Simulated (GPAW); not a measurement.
## Ti2CS2 MXene monolayer: simulated STM images

The cell holds 5 atoms: 2 S, 2 Ti and 1 C. Its edges and angles: a = 3.197 Å, b = 3.197 Å, c = 19.525 Å, α = 90.0°, β = 90.0°, γ = 120.0°. Vacuum lies along c.

* method: GPAW, PAW setups; slab in vacuum (and 1 further level or step)
* program: GPAW 26.7.0
* settings of one run: mode pw, cutoff 500 eV, PBE, k mesh (12, 12), fermi-dirac smearing, smearing width 0.05 eV, nbands 160, dipole on, probe 4.8 Å, height 3 Å, vac 7 Å, STM (-2, -1, 1.5) V
* cost: 2 runs, 14 min in all on 1 thread of Arm Neoverse V2, shared host (the runs of this entry)
* notes: The runs had no spin polarisation, so a magnetic state, which thin layers of d-metal atoms can have, wasn’t tested. The layer’s cell and atoms come from the relaxation; spin-orbit coupling and temperature are left out.
* work function, upper and lower face: 6.156 and 6.163 eV
* dipole along the normal: 3.4e-4 e Å
* corrugation at -2 V: 0.400 Å
* corrugation at -1 V: 0.288 Å
* corrugation at 1.5 V: 0.325 Å

The corrugation at constant current is largest at -2 V, where the tip height varies by 0.40 Å over the cell. Negative sample bias images filled states, positive bias empty ones. The images are of Tersoff-Hamann type: an s-wave tip, no tip-sample forces, heights closer than in a microscope.

[Hosts, paths, dates, database ids (printed as entryN), source tags and the programs' standing remarks are cut or masked in the printed files.]
